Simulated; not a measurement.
# How the conductance of Zr/GaN/NbN changes with thickness, part 3 of 5

Wanted: T(E), the conductance and its decay constant for Zr/GaN/NbN. The lower electrode is Zr hcp(0001), the upper one NbN rock salt(111); the barrier is GaN wurtzite(0001) (whole bilayers). In the first transport cell, after relaxation, the nearest pair of electrode and barrier is Zr–N at 2.13 Å, along the normal, at the lower face and Nb–Ga at 2.89 Å, at a slant, at the upper one. All share a net of side 3.23 Å, which strains the lower electrode by +0.0 %, the upper one by +3.4 % and the barrier by +0.3 %, against typed lattice constants near PBE's. The first steps treat the bulk electrodes alone.

PBE DFT, plane waves, PAW files (the session's first sound run).

So far. Step 4 (Relaxation): The largest force component on a free atom ends at 0.026 eV/Å. At one or more of this run's solves the program warned of density in the dipole ramp over its bound, where dipole, forces and levels can be off.

### 5. Transmission over a wide range of energy

This step: PBE DFT, plane waves, PAW files; ballistic transmission by layer matching between semi-infinite leads.

System of this step: Zr/GaN/NbN. The cell holds 34 atoms: 11 Zr, 11 N, 4 Ga and 8 Nb. Its edges and angles: a = 3.230 Å, b = 3.230 Å, c = 70.091 Å, α = 90.0°, β = 90.0°, γ = 120.0°. Regions: left electrode, 11 atoms (11 Zr); barrier, 8 atoms (4 N and 4 Ga); right electrode, 15 atoms (8 Nb and 7 N). Vacuum lies along c.

The relaxed core is set between ideal electrode layers (this cell holds 8 atomic planes between the electrodes; where that differs from the relaxed slab, whole periods were copied in or cut out without a new relaxation), which the solver continues as semi-infinite leads. A wide energy window on a coarse mesh (12×12) shows where the Fermi level lies against the barrier's bands; the projected density of states shows how far the metals' states reach in.

input.yaml reads:

```yaml
crystal:
  lattice:
    - [3.23, 0.0, 0.0]
    - [-1.615, 2.7972620542, 0.0]
    - [0.0, 0.0, 70.0912478973]
  atoms:
    - { symbol: Zr, position: [0.33333333, 0.66666667, 0.0998698156] }
    - { symbol: Zr, position: [0.0, 0.0, 0.1368102076] }
    - { symbol: Zr, position: [0.33333333, 0.66666667, 0.1737505997] }
    - { symbol: Zr, position: [0.0, 0.0, 0.2106909917] }
    - { symbol: Zr, position: [0.33333333, 0.66666667, 0.2476313838] }
    - { symbol: Zr, position: [0.0, 0.0, 0.2845717758] }
    - { symbol: Zr, position: [0.33333333, 0.66666667, 0.3215121679] }
    - { symbol: Zr, position: [0.0, 0.0, 0.3584525599] }
    - { symbol: Zr, position: [0.33333333, 0.66666667, 0.395392952] }
    - { symbol: Zr, position: [0.0, 0.0, 0.432333344] }
    - { symbol: Zr, position: [0.33333333, 0.66666667, 0.4712972271] }
    - { symbol: "N", position: [0.33333333, 0.66666667, 0.5016853297] }
    - { symbol: Ga, position: [0.66666667, 0.33333333, 0.5106125965] }
    - { symbol: "N", position: [0.66666667, 0.33333333, 0.5388480866] }
    - { symbol: Ga, position: [0.33333333, 0.66666667, 0.5479990678] }
    - { symbol: "N", position: [0.33333333, 0.66666667, 0.5761954312] }
    - { symbol: Ga, position: [0.66666667, 0.33333333, 0.5853701138] }
    - { symbol: "N", position: [0.66666667, 0.33333333, 0.6135386538] }
    - { symbol: Ga, position: [0.33333333, 0.66666667, 0.623549729] }
    - { symbol: Nb, position: [0.66666667, 0.33333333, 0.6550476375] }
    - { symbol: "N", position: [0.0, 0.0, 0.6719933751] }
    - { symbol: Nb, position: [0.33333333, 0.66666667, 0.6895423604] }
    - { symbol: "N", position: [0.66666667, 0.33333333, 0.7070913458] }
    - { symbol: Nb, position: [0.0, 0.0, 0.7246403311] }
    - { symbol: "N", position: [0.33333333, 0.66666667, 0.7421893164] }
    - { symbol: Nb, position: [0.66666667, 0.33333333, 0.7597383018] }
    - { symbol: "N", position: [0.0, 0.0, 0.7772872871] }
    - { symbol: Nb, position: [0.33333333, 0.66666667, 0.7948362724] }
    - { symbol: "N", position: [0.66666667, 0.33333333, 0.8123852578] }
    - { symbol: Nb, position: [0.0, 0.0, 0.8299342431] }
    - { symbol: "N", position: [0.33333333, 0.66666667, 0.8474832284] }
    - { symbol: Nb, position: [0.66666667, 0.33333333, 0.8650322138] }
    - { symbol: "N", position: [0.0, 0.0, 0.8825811991] }
    - { symbol: Nb, position: [0.33333333, 0.66666667, 0.9001301844] }
kpoints:
  mp_grid: { grid: [12, 12, 1] }
scf:
  occupations: { method: fermi_dirac, width: 0.1 }
  max_iter: 150
hamiltonian:
  xc: pbe
output:
  transmission:
    kmesh: [12, 12]
    e_range: [-3, 3]
    de: 0.1
    leads: [[4, 6], [26, 28]]
  dos: { projected: true, e_range: [-6, 5], de: 0.05 }
  write_potential: true
  write_density: true
  volumetric_format: npy
  elf: true
```

Launch:

```bash
dft run input.yaml --threads 4 --pin off --max-ram 10240MiB --backend cpu --events-out ev --progress --plain --runs-dir out
```

Numbers of over 12 decimals in the logs are rounded to 6 here.

Log:

```text
[...]
Crystal: 34 atoms, lattice volume = 633.285 Å³
Basis set: ecut = 420 eV, 12607 PW (Γ)
Bands: 206, of which v1, the nominal top of the filled ones, is band 172 counted from 1 (171 counted from 0)
Symmetry: 6 space group operations
[...]
k-points: 19 of 144 (time reversal used)
[...]
SCF iter   1: F=—  HF=-101811.041741 eV  |F-HF|=—  |Δ(HF+E_count)|=         —  Δρ=1.02e-2  dr2=1.35e2  ethr=1.77e-3  ⟨swp⟩=7.6  Hψ=15920  notcnv=0
[...]
SCF iter   9: F=-101810.687638 eV  HF=-101810.687638 eV  |F-HF|=1.46e-8  |Δ(HF+E_count)|=   2.18e-8  Δρ=1.63e-6  dr2=4.07e-8  ethr=2.92e-11  ⟨swp⟩=9.9  Hψ=12061  notcnv=0
SCF 1 converged in 9 iterations: F = -101810.687638 eV  dr2 = 4.07e-8
[...]
transmission: 145 of 1444 steps passed
transmission: 289 of 1444 steps passed
[...]
transmission: 1444 of 1444 steps passed
WARN: The output density's exchange-correlation potential varies sharply where the density is thin. Do not read a vacuum level from v_tot or v_xc, or from such a field of the output density. On a cell that repeats whose density bears no net charge and no dipole along the vacuum's axis use v_es (v_loc + v_h of the components); under efield.dipole_correction with no amplitude use v_es + v_field, which holds any externa [...]
SCF converged after 9 iterations
Free energy (F): -101810.687638 eV
[...]
Internal energy: -101809.930662 eV  (E = F + TS)
E sigma→0 (E₀):  -101810.309150 eV
Entropy (-TS):   -0.756976 eV (-22.264 meV/atom)
Fermi energy:    11.890117 eV
[...]
--- Band table (eV; the first three rows and the last of 19) ---
  k-point 0: bands = [... 168 lower, 11.8897, 11.8897, 12.0021, 12.0389, 12.1064, 12.1064, 12.2262, 12.3057, ... 30 higher]
  k-point 1: bands = [... 168 lower, 11.8711, 11.8992, 11.9704, 11.9986, 12.0325, 12.1472, 12.1629, 12.2920, ... 30 higher]
  k-point 2: bands = [... 168 lower, 11.7003, 11.7503, 11.7855, 11.7870, 11.8350, 11.8514, 11.9601, 12.0142, ... 30 higher]
  k-point 18: bands = [... 168 lower, 11.5121, 11.5926, 11.7456, 11.8412, 11.8766, 11.8909, 11.9053, 11.9414, ... 30 higher]
--- Transmission ---
  basis      : 85 plane waves across, 76 finite elements along
  points     : 19, standing for a mesh of 12 x 12
  energies   : 61 from -3.000000 to 3.000000 eV about the Fermi level, 0.100000 eV apart; the leads are filled to 0.000000 eV, and channels, transmission and decay are at 0.000000 eV
  crystal 0  : Zr2, at the sites [4, 6], period 5.1784 Å, over 25.89 Å; its Hamiltonian steps by up to 68.6 meV: too much for a lead, lay more layers or, if its atoms are ordered, name the step of that order
    offset         : up to 0.0000 Å between an atom of the period and one for which it stands
    channels       : 7.777778e-1 a spin
    conductance    : none, the energies end too early or step too widely for 300 K: set another output.transmission.e_range or a lower de, or, where they end at an eighth of basis.ecutwfc, a higher one
    slowest decay  : 0.0213 /Å at (0.0000, 0.0000)
  crystal 1  : Nb1N1, at the sites [26, 28], period 2.4601 Å, over 17.22 Å; its Hamiltonian steps by up to 28.2 meV: too much for a lead, lay more layers or, if its atoms are ordered, name the step of that order
[...]
channels       : 1.847222e0 a spin
[...]
junction   : crystal 0 to crystal 1, 19.35 to 53.15 Å
    transmission   : 3.644194e-3 a spin
[...]
```

The job ended after 3.5 min (4 threads of Arm Neoverse V2, shared host; peak memory 4.4 GiB; 13 min of CPU time).

The column dr2 measures how far the density is from self-consistency, as an energy; F and HF (Harris–Foulkes) agree once it is small.

This run has no spin polarisation although its electron count is odd.

This step gave:

```yaml
free_energy: -101810.6876 eV
fermi_energy: 11.89 eV
level_to_which_the_leads_are_filled: 0 eV from the Fermi level
transmission_at_the_fermi_level_a_spin_zone_mean: 0.003644
channels_of_the_lower_lead: 0.7778
channels_of_the_upper_lead: 1.847
potential_step_in_the_lower_lead: 68.6 meV
potential_step_in_the_upper_lead: 28.2 meV
```

One spin. Table of transmission, zone mean by energy, zero at the Fermi level:

energy (eV), transmission, zone mean and a bar:
```
    -3.00     0.0064 ###
    -2.70     0.0603 ##############################
    -2.40     0.0272 #############
    -2.20     0.0315 ################
    -2.10     0.0081 ####
    -1.90     0.0008 
    -1.60     0.0001 
    -1.30     0.0003 
    -1.00     0.0005 
    -0.70     0.0009 
    -0.40     0.0092 #####
    -0.10     0.0057 ###
     0.00     0.0036 ##
     0.10     0.0024 #
     0.40     0.0043 ##
     0.70     0.0047 ##
     1.00     0.0078 ####
     1.30     0.0219 ###########
     1.60     0.0051 ##
     1.90     0.0028 #
     2.10     0.0013 #
     2.40     0.0031 #
     2.70     0.0012 #
     2.90     0.0139 #######
     3.00     0.0048 ##
```

One spin. The open channels, zone mean by energy, zero at the Fermi level:

```csv
energy (eV),lower lead,upper lead
-3.00,0.549,0.403
-2.80,0.833,0.646
-2.70,0.792,0.646
-2.50,1.06,0.729
-2.40,0.875,0.729
-2.20,0.708,0.938
-2.00,0.785,0.951
-1.90,0.785,1.08
-1.70,0.576,1.24
-1.50,0.743,1.33
-1.40,0.757,1.33
-1.20,0.951,1.38
-1.10,0.993,1.46
-0.90,1.52,1.54
-0.70,1.44,1.71
-0.60,1.44,1.79
-0.40,0.646,1.79
-0.20,0.354,1.88
-0.10,0.625,1.83
0.00,0.778,1.85
0.10,1,2.06
0.20,1.25,1.89
0.40,1.10,1.89
0.60,1.26,2.47
0.70,1.37,2.51
0.90,1.24,2.66
1.10,1.06,2.93
1.20,1.06,2.68
1.40,1.43,3.01
1.50,1.24,3.03
1.70,1.19,2.99
1.90,1.03,3.10
2.00,0.993,3.02
2.20,1.09,2.72
2.40,1.17,2.31
2.50,1.17,1.66
2.70,1.09,1.18
2.80,1.01,1.16
3.00,1.05,1.29
```

Transmission over k1 and k2. At 0.0000 eV from the Fermi level.

Values in units of 1e-2, 12 rows by 12 columns:
```
0.0 0.0 0.0 0.0 0.0 0.0 0.0 0.0 0.1 0.1 0.1 0.1
0.1 0.0 0.0 0.0 0.0 0.0 0.0 0.0 0.1 0.1 0.0 0.1
0.0 0.0 0.0 0.0 0.0 0.0 0.0 0.0 0.0 0.0 0.1 0.1
0.1 0.0 0.0 0.0 1.1 4.7 1.1 0.0 0.0 0.0 0.1 0.1
0.0 0.0 0.0 0.0 4.7 2.6 2.6 4.7 0.0 0.0 0.0 0.0
0.0 0.0 0.0 0.0 1.1 2.6 0.0 2.6 1.1 0.0 0.0 0.0
0.0 0.0 0.0 0.0 0.0 4.7 2.6 2.6 4.7 0.0 0.0 0.0
0.1 0.1 0.1 0.0 0.0 0.0 1.1 4.7 1.1 0.0 0.0 0.0
0.0 0.1 0.1 0.0 0.0 0.0 0.0 0.0 0.0 0.0 0.0 0.0
0.1 0.1 0.0 0.1 0.1 0.0 0.0 0.0 0.0 0.0 0.0 0.0
0.0 0.1 0.1 0.1 0.1 0.0 0.0 0.0 0.0 0.0 0.0 0.0
0.0 0.0 0.1 0.0 0.1 0.0 0.0 0.0 0.1 0.0 0.1 0.0
```
Columns: k1 (b1) from -0.5 to 0.417; rows upwards: k2 (b2) from -0.5 to 0.417.

Open channels of the lower lead over k1 and k2. At 0.0000 eV from the Fermi level.

Values, 12 rows by 12 columns:
```
0.00 0.00 0.00 0.00 0.00 0.00 0.00 0.00 2.00 2.00 2.00 2.00
2.00 0.00 0.00 0.00 0.00 0.00 0.00 0.00 2.00 2.00 2.00 2.00
2.00 0.00 0.00 0.00 0.00 0.00 0.00 0.00 0.00 2.00 2.00 2.00
2.00 0.00 0.00 0.00 2.00 2.00 2.00 0.00 0.00 0.00 2.00 2.00
0.00 0.00 0.00 0.00 2.00 2.00 2.00 2.00 0.00 0.00 0.00 0.00
0.00 0.00 0.00 0.00 2.00 2.00 0.00 2.00 2.00 0.00 0.00 0.00
0.00 0.00 0.00 0.00 0.00 2.00 2.00 2.00 2.00 0.00 0.00 0.00
2.00 2.00 2.00 0.00 0.00 0.00 2.00 2.00 2.00 0.00 0.00 0.00
2.00 2.00 2.00 2.00 0.00 0.00 0.00 0.00 0.00 0.00 0.00 0.00
2.00 2.00 2.00 2.00 2.00 0.00 0.00 0.00 0.00 0.00 0.00 0.00
0.00 2.00 2.00 2.00 2.00 0.00 0.00 0.00 0.00 0.00 0.00 0.00
0.00 0.00 2.00 2.00 2.00 0.00 0.00 0.00 2.00 2.00 2.00 0.00
```
Columns: k1 (b1) from -0.5 to 0.417; rows upwards: k2 (b2) from -0.5 to 0.417.

Open channels of the upper lead over k1 and k2. At 0.0000 eV from the Fermi level.

Ten even steps from '0' (1.00) to '9' (5.00):
```
002002000000
022222220050
202555520200
002555552000
022555555220
002555955520
002255555522
000025555520
200202555520
005002222222
000000020020
000200000200
```
Columns: k1 (b1) from -0.5 to 0.417; rows upwards: k2 (b2) from -0.5 to 0.417.

Projected DOS an atom over height of the atomic layer and energy from the Fermi level. Layers: Zr Zr Zr Zr Zr Zr Zr Zr Zr Zr Zr N Ga N Ga N Ga N Ga Nb N Nb N Nb N Nb N Nb N Nb N Nb N Nb; projections on atoms miss part of the total, and the computed bands can run out at the top of the range; a column is the mean of 3 neighbouring layers, the last of those left over.

Ten even steps from '0' (0.00 states/eV) to '9' (2.29 states/eV), each cell a mean:
```
878600343438
777500232326
777400232326
533300121215
434300111218
777300121219
665300010116
444200111115
344200110112
666301210102
555312210112
444312100000
233212000000
111334000000
011333000000
000113000000
000212001000
000212111111
000112122221
000111233242
000121345452
000011468772
```
Columns: height of the atomic layer (Å) from 9.59 to 63.1 (not evenly spaced); rows upwards: energy from the Fermi level (eV) from -6 to 1.05.

Electrostatic potential energy in the ca plane at fractional y = 0.667, with atoms of Zr and N and Ga and Nb within 0.2 Å of it. With pseudopotentials it is smooth inside the atoms' cores, unlike the true potential.

Ten even steps from '0' (-57 eV) to '9' (14 eV), each cell a mean:
```
99999999998778999999999999888999999999998889
99999999998778999999999999888999999999998889
99988789999888999987889999989999998899999999
99863358999999999753368987799999876789977899
99720016999999998610037841389999766678611699
99720016999999998510037830289999766668611599
99852247999999999742258975699999866679866899
99987789999888999987789999999999988899999999
```
Columns run along c (16.0 Å, from fractional 0.37 to 0.60 of the cell; values clipped at the 3rd and 97th percentile), rows up along a (3.2 Å). Atoms in or near the plane, at fractional coordinates: Zr at (0.40, 0.33), Zr at (0.47, 0.33), N at (0.50, 0.33), Ga at (0.55, 0.33), N at (0.58, 0.33).

Valence density in the ca plane at fractional y = 0.667, with atoms of Zr and N and Ga and Nb within 0.2 Å of it. It is the smooth field of the valence electrons, not physical close to the nuclei.

Ten steps, logarithmic in the rise over the least value, from '0' (0 e/Å³) to '9' (29 e/Å³), each cell a mean:
```
00000000001221000000000000110001111000001110
00000000001221000000000000111001111000001110
00012210000111000012110011110000111100011110
00134431000000000234431133320000134311233210
00245553100000001355542345431000279732455410
01255553100000001355542345531000279832455410
00135542000000000245531234320000145421244310
00012210000111000012210011110000111100112110
```
Columns run along c (16.0 Å, from fractional 0.37 to 0.60 of the cell), rows up along a (3.2 Å). Atoms in or near the plane, at fractional coordinates: Zr at (0.40, 0.33), Zr at (0.47, 0.33), N at (0.50, 0.33), Ga at (0.55, 0.33), N at (0.58, 0.33).

ELF in the ca plane at fractional y = 0.667, with atoms of Zr and N and Ga and Nb within 0.2 Å of it. It is the smooth field of the valence electrons, not physical close to the nuclei.

Ten even steps from '0' (0.06) to '9' (0.80), each cell a mean:
```
13421124311442124322210111111135775200122211
13432234411452125432210011121135775200011211
22213321221221132123310255431114543211465421
42268972244333431379951699973001211125899851
62496596257777731795783894795001100026955972
62595496258877731893693883696101100026944972
42279983244434431489961799984001210125999961
22124421221221232135410367642013432112577521
```
Columns run along c (16.0 Å, from fractional 0.37 to 0.60 of the cell), rows up along a (3.2 Å). Atoms in or near the plane, at fractional coordinates: Zr at (0.40, 0.33), Zr at (0.47, 0.33), N at (0.50, 0.33), Ga at (0.55, 0.33), N at (0.58, 0.33).

At the Fermi level the transmission is 0.0036, as a zone mean for one spin on this coarse mesh. At the Fermi level the layers of this cell's barrier hold from 0.012 to 0.15 states an eV and atom. In the worse lead the potential repeats within 69 meV, which the program flags as too much for a lead, so G carries that doubt.

[end of part 3 of 5]

[Logs are printed without paths, hosts, clocks, repeated set-up lines and the standing remarks that a program may print on its own settings, such as how far it seeks lower states.]

[Hosts, paths, dates, database ids (printed as entryN), source tags and the programs' standing remarks are cut or masked in the printed files.]
